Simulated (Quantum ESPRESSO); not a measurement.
# ZnSe, zinc blende or diamond type, strained in the (001) plane, stepped through biaxial strain in the plane, part 2 of 5

Aim: how the results for ZnSe, zinc blende or diamond type, strained in the (001) plane change with biaxial strain in the plane.

Quantum ESPRESSO 7.5; plane-wave DFT, PBE, GBRV ultrasoft pseudopotentials.

So far. Step 2 (Relaxing cell and ions of the reference):  The last row is no step: it is a fresh SCF in the final cell with a new plane-wave basis, +1 meV from the row before.

## 3. Relaxing cell and ions, -4 %

What the set-up leaves free in this member is relaxed.

m0.relax.in

```
&control
  prefix = 'm0.relax'
  outdir = './out'
  pseudo_dir = './pseudo'
  nstep = 40
  forc_conv_thr = 0.001
  calculation = 'vc-relax'
/
&system
  ibrav = 0
  nat = 4
  ntyp = 2
  ecutwfc = 50
  ecutrho = 250
  occupations = 'fixed'
/
&electrons
  conv_thr = 1e-10
  mixing_beta = 0.6
  electron_maxstep = 120
/
&ions
/
&cell
  cell_dofree = 'z'
  press_conv_thr = 0.3
/
ATOMIC_SPECIES
  Zn  65.3800  zn_pbe_v1.uspp.F.UPF
  Se  78.9710  se_pbe_v1.uspp.F.UPF
CELL_PARAMETERS angstrom
  3.88863570912000 0.00000000000000 0.00000000000000
  0.00000000000000 3.88863570912000 0.00000000000000
  0.00000000000000 0.00000000000000 5.72636644600000
ATOMIC_POSITIONS crystal
  Zn  0.000000000000 0.000000000000 0.000000000000
  Se  0.500000000000 0.000000000000 0.249999998100
  Zn  0.500000000000 0.500000000000 0.500000000000
  Se  0.000000000000 0.500000000000 0.750000001900
K_POINTS automatic
  6 6 6 0 0 0
```

The run is started by

```console
$ OMP_NUM_THREADS=1 mpirun -n 4 pw.x -nk 4 -in m0.relax.in > m0.relax.out
```

The program printed:

```text
[banner, memory and clock lines left out]
Program PWSCF v.7.5 starts
[citation notice left out]

[...]
Message from routine setup:
[...]
bravais-lattice index     =            0
     lattice parameter (alat)  =       7.3485  a.u.
     unit-cell volume          =     584.3462 (a.u.)^3
     number of atoms/cell      =            4
     number of atomic types    =            2
     number of electrons       =        52.00
     number of Kohn-Sham states=           26
     kinetic-energy cutoff     =      50.0000  Ry
     charge density cutoff     =     250.0000  Ry
     scf convergence threshold =      1.0E-10
     mixing beta               =       0.6000
     number of iterations used =            8  plain     mixing
     energy convergence thresh.=      1.0E-04
     force convergence thresh. =      1.0E-03
     press convergence thresh. =      3.0E-01
     Exchange-correlation= SLA  PW   PBE  PBE
                           (   1   4   3   4   0   0   0)
     nstep                     =           40

[...]
PseudoPot. # 1 for Zn read from file:
     ./pseudo/zn_pbe_v1.uspp.F.UPF
     Pseudo is Ultrasoft, Zval = 20.0
     Generated by new atomic code, or converted to UPF format
     Using radial grid of  943 points,  6 beta functions with:
                l(1) =   0
                l(2) =   0
                l(3) =   1
                l(4) =   1
                l(5) =   2
                l(6) =   2
     Q(r) pseudized with  8 coefficients,  rinner =    1.100   1.100   1.100
                                                       1.100   1.100

     PseudoPot. # 2 for Se read from file:
     ./pseudo/se_pbe_v1.uspp.F.UPF
     Pseudo is Ultrasoft + core correction, Zval =  6.0
     Generated by new atomic code, or converted to UPF format
     Using radial grid of  877 points,  6 beta functions with:
                l(1) =   0
                l(2) =   0
                l(3) =   1
                l(4) =   1
                l(5) =   2
                l(6) =   2
     Q(r) pseudized with  8 coefficients,  rinner =    1.300   1.300   1.300
                                                       1.300   1.300

     atomic species   valence    mass     pseudopotential
     Zn               20.00    65.38000     Zn( 1.00)
     Se                6.00    78.97100     Se( 1.00)

      8 Sym. Ops. (no inversion) found

[...]
number of k points=    40
[...]
Dense  grid:    39051 G-vectors     FFT dimensions: (  40,  40,  60)

     Smooth grid:    27957 G-vectors     FFT dimensions: (  36,  36,  50)

     Initial potential from superposition of free atoms

     starting charge      51.9996, renormalised to      52.0000
     Starting wfcs are   34 randomized atomic wfcs

     per-process dynamical memory:    61.9 Mb

     Self-consistent Calculation

     iteration #  1     ecut=    50.00 Ry     beta= 0.60
     Davidson diagonalization with overlap
     ethr =  1.00E-02,  avg # of iterations =  1.1

     Threshold (ethr) on eigenvalues was too large:
     Diagonalizing with lowered threshold

     Davidson diagonalization with overlap
     ethr =  2.93E-04,  avg # of iterations =  2.0

     total energy              =   -1010.45739036 Ry
     estimated scf accuracy    <       0.14826710 Ry

     iteration #  2     ecut=    50.00 Ry     beta= 0.60
[...]
total energy              =   -1010.49652669 Ry
     estimated scf accuracy    <       0.06815123 Ry

     iteration #  3     ecut=    50.00 Ry     beta= 0.60
[...]
total energy              =   -1010.51084203 Ry
     estimated scf accuracy    <       0.00219189 Ry

     iteration #  4     ecut=    50.00 Ry     beta= 0.60
[...]
total energy              =   -1010.51104571 Ry
     estimated scf accuracy    <       0.00027775 Ry

     iteration #  5     ecut=    50.00 Ry     beta= 0.60
[...]
total energy              =   -1010.51109271 Ry
     estimated scf accuracy    <       0.00000780 Ry

     iteration #  6     ecut=    50.00 Ry     beta= 0.60
[...]
total energy              =   -1010.51110736 Ry
     estimated scf accuracy    <       0.00000344 Ry

     iteration #  7     ecut=    50.00 Ry     beta= 0.60
[...]
total energy              =   -1010.51110833 Ry
     estimated scf accuracy    <       0.00000018 Ry

     iteration #  8     ecut=    50.00 Ry     beta= 0.60
[...]
total energy              =   -1010.51110840 Ry
     estimated scf accuracy    <       0.00000004 Ry

     iteration #  9     ecut=    50.00 Ry     beta= 0.60
[...]
total energy              =   -1010.51110841 Ry
     estimated scf accuracy    <          1.5E-09 Ry

     iteration # 10     ecut=    50.00 Ry     beta= 0.60
[...]
total energy              =   -1010.51110842 Ry
     estimated scf accuracy    <          4.8E-10 Ry

     iteration # 11     ecut=    50.00 Ry     beta= 0.60
[...]
End of self-consistent calculation

          k = 0.0000 0.0000 0.0000 (  3477 PWs)   bands (ev):

  -118.3291-118.3291 -72.4989 -72.4989 -72.4988 -72.4988 -72.4910 -72.4909
    -6.5598  -5.4259   0.2932   0.3021   0.3113   0.3113   0.5944   0.5944
     0.7155   0.7283   0.7753   0.8830   1.9076   4.8206   4.8206   6.9256
     7.0940   7.0940

          k = 0.0000 0.0000 0.1132 (  3493 PWs)   bands (ev):

  -118.3291-118.3291 -72.4989 -72.4989 -72.4988 -72.4988 -72.4911 -72.4910
    -6.4960  -5.5179   0.2873   0.2943   0.3265   0.3265   0.5707   0.5707
     0.7088   0.7314   0.7722   0.7930   2.2367   4.9406   4.9406   6.1782
     6.8791   6.8791

[...]
highest occupied level (ev):     7.0940

!    total energy              =   -1010.51110842 Ry
     estimated scf accuracy    <          5.4E-11 Ry

     The total energy is the sum of the following terms:
     one-electron contribution =    -928.14987868 Ry
     hartree contribution      =     477.79010994 Ry
     xc contribution           =    -143.99550988 Ry
     ewald contribution        =    -416.15582980 Ry

     convergence has been achieved in  11 iterations

     Forces acting on atoms (cartesian axes, Ry/au):

     atom    1 type  1   force =     0.00000000    0.00000000    0.00000000
     atom    2 type  2   force =     0.00000000    0.00000000    0.00000024
     atom    3 type  1   force =     0.00000000    0.00000000    0.00000000
     atom    4 type  2   force =     0.00000000    0.00000000   -0.00000024

     Total force =     0.000000     Total SCF correction =     0.000002
     SCF correction compared to forces is large: reduce conv_thr to get better values

     Computing stress (Cartesian axis) and pressure

          total   stress  (Ry/bohr**3)                   (kbar)     P=       56.10
   0.00041473  -0.00000000   0.00000000           61.01       -0.00        0.00
  -0.00000000   0.00041473   0.00000000           -0.00       61.01        0.00
   0.00000000   0.00000000   0.00031456            0.00        0.00       46.27

     BFGS Geometry Optimization
     Energy error            =      1.4E-03 Ry
     Gradient error          =      2.4E-07 Ry/Bohr
     Cell gradient error     =      4.6E+01 kbar

     number of scf cycles    =   1
     number of bfgs steps    =   0

     enthalpy           new  =   -1010.5111084153 Ry

     new trust radius        =       0.0380202391 bohr
     new conv_thr            =            1.0E-10 Ry

     new unit-cell volume =    588.94161 a.u.^3 (    87.27214 Ang^3 )
     density =      5.49317 g/cm^3

CELL_PARAMETERS (angstrom)
   3.888635709   0.000000000   0.000000000
   0.000000000   3.888635709   0.000000000
   0.000000000   0.000000000   5.771399236

ATOMIC_POSITIONS (crystal)
Zn               0.0000000000        0.0000000000        0.0000000000
Se               0.5000000000        0.0000000000        0.2500000200
Zn               0.5000000000        0.5000000000        0.5000000000
Se               0.0000000000        0.5000000000        0.7499999800

[...]
NEW-OLD atomic charge density approx. for the potential
     New effective cutoffs (rho, wfc):  249.90   49.98

     per-process dynamical memory:    90.7 Mb

[...]
!    total energy              =   -1010.51241548 Ry
[...]
Total force =     0.000000     Total SCF correction =     0.000001
[...]
number of bfgs steps    =   1
[...]
WARNING: bfgs curvature condition failed, Theta= 0.991
     new trust radius        =       0.0568074261 bohr
[...]
!    total energy              =   -1010.51387100 Ry
[...]
Total force =     0.000000     Total SCF correction =     0.000000
[...]
number of bfgs steps    =   2
[...]
new trust radius        =       0.0847168132 bohr
[...]
!    total energy              =   -1010.51496167 Ry
[...]
Total force =     0.000000     Total SCF correction =     0.000000
[...]
number of bfgs steps    =   3
[...]
new trust radius        =       0.0298101350 bohr
[...]
!    total energy              =   -1010.51504578 Ry
[...]
Total force =     0.000000     Total SCF correction =     0.000000
[...]
Self-consistent Calculation

     iteration #  1     ecut=    50.00 Ry     beta= 0.60
     Davidson diagonalization with overlap
     ethr =  1.00E-06,  avg # of iterations =  8.5

     total energy              =   -1010.46289831 Ry
     estimated scf accuracy    <       0.14913963 Ry

[...]
iteration # 13     ecut=    50.00 Ry     beta= 0.60
[...]
End of self-consistent calculation

          k = 0.0000 0.0000 0.0000 (  3677 PWs)   bands (ev):

  -118.8025-118.8025 -72.9757 -72.9757 -72.9757 -72.9757 -72.9591 -72.9591
    -6.8480  -5.8618  -0.1368  -0.0997  -0.0997  -0.0820   0.1484   0.1484
     0.2466   0.2676   0.3026   0.3727   1.3597   4.5568   4.5568   6.2038
     6.5656   6.5656

          k = 0.0000 0.0000 0.1084 (  3649 PWs)   bands (ev):

  -118.8025-118.8025 -72.9757 -72.9757 -72.9757 -72.9757 -72.9591 -72.9590
    -6.7921  -5.9411  -0.1397  -0.0927  -0.0857  -0.0857   0.1285   0.1285
     0.2407   0.2699   0.2995   0.3002   1.6603   4.6630   4.6630   5.4703
     6.3791   6.3791

[...]
4.9557   4.9557
```

Run time: 3.8 min. Hardware: 4 MPI ranks of Arm Neoverse N1, shared host; peak memory 0.46 GiB.

Step by step:

```csv
step,energy less that of the first step (eV),largest force (eV/Å),volume (Å³)
1,0.0000,0.0000,86.59
2,-0.0178,0.0000,87.27
3,-0.0376,0.0000,88.29
4,-0.0524,0.0000,89.83
5,-0.0536,0.0000,90.37
6,-0.0613,0.0000,90.37
```

```csv
"conventional cell, symmetrised",before,after,change
a (Å),3.889,3.889,-0.0 %
b (Å),3.889,3.889,-0.0 %
c (Å),5.726,5.976,+4.4 %
volume (Å³/atom),21.65,22.59,+4.4 %
```

Final coordinates:

```cif
data_structure
_symmetry_space_group_name_H-M 'P 1'
_symmetry_Int_Tables_number 1
_cell_length_a 3.8886
_cell_length_b 3.8886
_cell_length_c 5.9762
_cell_angle_alpha 90.000
_cell_angle_beta 90.000
_cell_angle_gamma 90.000
_cell_volume 90.37
loop_
_atom_site_label
_atom_site_type_symbol
_atom_site_fract_x
_atom_site_fract_y
_atom_site_fract_z
_atom_site_occupancy
Zn1 Zn 0.00000 0.00000 0.00000 1
Se2 Se 0.50000 0.00000 0.25000 1
Zn3 Zn 0.50000 0.50000 0.50000 1
Se4 Se 0.00000 0.50000 0.75000 1
```

 The last row is no step: it is a fresh SCF in the final cell with a new plane-wave basis, -8 meV from the row before.

Numbers from this step:

| Quantity | Value |
| --- | --- |
| free energy | -13748.7653 eV |
| valence top, on the run's zero | 6.566 eV |

## 4. Ground state, -4 %

The self-consistent run of this member.

m0.scf.in

```
&control
  prefix = 'm0.scf'
  outdir = './out'
  pseudo_dir = './pseudo'
  calculation = 'scf'
  tprnfor = .true.
/
&system
  ibrav = 0
  nat = 4
  ntyp = 2
  ecutwfc = 40
  ecutrho = 200
  occupations = 'fixed'
  nbnd = 30
/
&electrons
  conv_thr = 1e-09
  mixing_beta = 0.6
  electron_maxstep = 120
/
ATOMIC_SPECIES
  Zn  65.3800  zn_pbe_v1.uspp.F.UPF
  Se  78.9710  se_pbe_v1.uspp.F.UPF
CELL_PARAMETERS angstrom
  3.88863570900000 0.00000000000000 0.00000000000000
  0.00000000000000 3.88863570900000 0.00000000000000
  0.00000000000000 0.00000000000000 5.97623401100000
ATOMIC_POSITIONS crystal
  Zn  0.000000000000 0.000000000000 0.000000000000
  Se  0.500000000000 0.000000000000 0.249999995800
  Zn  0.500000000000 0.500000000000 0.500000000000
  Se  0.000000000000 0.500000000000 0.750000004200
K_POINTS automatic
  6 6 6 0 0 0
```

The run is started by

```console
$ OMP_NUM_THREADS=1 mpirun -n 4 pw.x -nk 4 -in m0.scf.in > m0.scf.out
```

The program printed:

```text
[banner, memory and clock lines left out]
Program PWSCF v.7.5 starts
[citation notice left out]

[...]
Message from routine setup:
[...]
bravais-lattice index     =            0
     lattice parameter (alat)  =       7.3485  a.u.
     unit-cell volume          =     609.8439 (a.u.)^3
     number of atoms/cell      =            4
     number of atomic types    =            2
     number of electrons       =        52.00
     number of Kohn-Sham states=           30
     kinetic-energy cutoff     =      40.0000  Ry
     charge density cutoff     =     200.0000  Ry
     scf convergence threshold =      1.0E-09
     mixing beta               =       0.6000
     number of iterations used =            8  plain     mixing
     Exchange-correlation= SLA  PW   PBE  PBE
                           (   1   4   3   4   0   0   0)

[...]
PseudoPot. # 1 for Zn read from file:
     ./pseudo/zn_pbe_v1.uspp.F.UPF
     Pseudo is Ultrasoft, Zval = 20.0
     Generated by new atomic code, or converted to UPF format
     Using radial grid of  943 points,  6 beta functions with:
                l(1) =   0
                l(2) =   0
                l(3) =   1
                l(4) =   1
                l(5) =   2
                l(6) =   2
     Q(r) pseudized with  8 coefficients,  rinner =    1.100   1.100   1.100
                                                       1.100   1.100

     PseudoPot. # 2 for Se read from file:
     ./pseudo/se_pbe_v1.uspp.F.UPF
     Pseudo is Ultrasoft + core correction, Zval =  6.0
     Generated by new atomic code, or converted to UPF format
     Using radial grid of  877 points,  6 beta functions with:
                l(1) =   0
                l(2) =   0
                l(3) =   1
                l(4) =   1
                l(5) =   2
                l(6) =   2
     Q(r) pseudized with  8 coefficients,  rinner =    1.300   1.300   1.300
                                                       1.300   1.300

     atomic species   valence    mass     pseudopotential
     Zn               20.00    65.38000     Zn( 1.00)
     Se                6.00    78.97100     Se( 1.00)

      8 Sym. Ops. (no inversion) found

[...]
number of k points=    40
[...]
Dense  grid:    29175 G-vectors     FFT dimensions: (  36,  36,  54)

     Smooth grid:    20757 G-vectors     FFT dimensions: (  30,  30,  45)

     Initial potential from superposition of free atoms

     starting charge      51.9996, renormalised to      52.0000
     Starting wfcs are   34 randomized atomic wfcs

     per-process dynamical memory:    45.0 Mb

     Self-consistent Calculation

     iteration #  1     ecut=    40.00 Ry     beta= 0.60
     Davidson diagonalization with overlap
     ethr =  1.00E-02,  avg # of iterations =  3.4

     Threshold (ethr) on eigenvalues was too large:
     Diagonalizing with lowered threshold

     Davidson diagonalization with overlap
     ethr =  2.88E-04,  avg # of iterations =  2.3

     total energy              =   -1010.45946907 Ry
     estimated scf accuracy    <       0.14838015 Ry

     iteration #  2     ecut=    40.00 Ry     beta= 0.60
[...]
total energy              =   -1010.49716870 Ry
     estimated scf accuracy    <       0.06935897 Ry

     iteration #  3     ecut=    40.00 Ry     beta= 0.60
[...]
total energy              =   -1010.51220151 Ry
     estimated scf accuracy    <       0.00260932 Ry

     iteration #  4     ecut=    40.00 Ry     beta= 0.60
[...]
total energy              =   -1010.51251163 Ry
     estimated scf accuracy    <       0.00024822 Ry

     iteration #  5     ecut=    40.00 Ry     beta= 0.60
[...]
total energy              =   -1010.51254397 Ry
     estimated scf accuracy    <       0.00000587 Ry

     iteration #  6     ecut=    40.00 Ry     beta= 0.60
[...]
total energy              =   -1010.51255579 Ry
     estimated scf accuracy    <       0.00000281 Ry

     iteration #  7     ecut=    40.00 Ry     beta= 0.60
[...]
total energy              =   -1010.51255678 Ry
     estimated scf accuracy    <       0.00000051 Ry

     iteration #  8     ecut=    40.00 Ry     beta= 0.60
[...]
total energy              =   -1010.51255687 Ry
     estimated scf accuracy    <       0.00000001 Ry

     iteration #  9     ecut=    40.00 Ry     beta= 0.60
[...]
total energy              =   -1010.51255689 Ry
     estimated scf accuracy    <          4.1E-09 Ry

     iteration # 10     ecut=    40.00 Ry     beta= 0.60
[...]
total energy              =   -1010.51255689 Ry
     estimated scf accuracy    <          1.8E-09 Ry

     iteration # 11     ecut=    40.00 Ry     beta= 0.60
[...]
End of self-consistent calculation

          k = 0.0000 0.0000 0.0000 (  2623 PWs)   bands (ev):

  -118.7974-118.7973 -72.9709 -72.9709 -72.9708 -72.9708 -72.9543 -72.9541
    -6.8477  -5.8613  -0.1353  -0.0980  -0.0980  -0.0805   0.1502   0.1502
     0.2487   0.2698   0.3048   0.3745   1.3602   4.5573   4.5573   6.2047
     6.5666   6.5666   7.7267   9.7084  10.4332  12.3074

          k = 0.0000 0.0000 0.1084 (  2639 PWs)   bands (ev):

  -118.7973-118.7973 -72.9709 -72.9709 -72.9708 -72.9708 -72.9543 -72.9541
    -6.7918  -5.9407  -0.1383  -0.0913  -0.0841  -0.0841   0.1302   0.1302
     0.2428   0.2721   0.3013   0.3024   1.6609   4.6636   4.6636   5.4710
     6.3800   6.3800   8.5015   9.8163  10.5112  11.9957

[...]
highest occupied, lowest unoccupied level (ev):     6.5666    7.7267

!    total energy              =   -1010.51255689 Ry
     estimated scf accuracy    <          2.4E-10 Ry

     The total energy is the sum of the following terms:
     one-electron contribution =    -937.93007225 Ry
     hartree contribution      =     481.77689826 Ry
     xc contribution           =    -143.91512710 Ry
     ewald contribution        =    -410.44425580 Ry

     convergence has been achieved in  11 iterations

     Forces acting on atoms (cartesian axes, Ry/au):

     atom    1 type  1   force =     0.00000000    0.00000000    0.00000000
     atom    2 type  2   force =     0.00000000    0.00000000   -0.00000008
     atom    3 type  1   force =     0.00000000    0.00000000    0.00000000
     atom    4 type  2   force =     0.00000000    0.00000000    0.00000008

     Total force =     0.000000     Total SCF correction =     0.000001
     SCF correction compared to forces is large: reduce conv_thr to get better values

[...]
```

Run time: 31 s. Hardware: 4 MPI ranks; peak memory 0.38 GiB; 2.1 min of CPU time.

Numbers from this step:

```
free energy                          : -13748.7237 eV
valence top, on the run's zero       : 6.567 eV
conduction bottom, on the run's zero : 7.727 eV
gap by band count                    : 1.160 eV
```

(Continued in part 3 of 5.)

[Logs are printed without paths, hosts, clocks, repeated set-up lines and the standing remarks that a program may print on its own settings, such as how far it seeks lower states.]

[Hosts, paths, dates, database ids (printed as entryN), source tags and the programs' standing remarks are cut or masked in the printed files.]

[Maps of the electrostatic potential energy from the unnamed code leave out the sawtooth potential of an applied field or a dipole correction, so their vacuum need not be flat; planar profiles and work functions include it.]
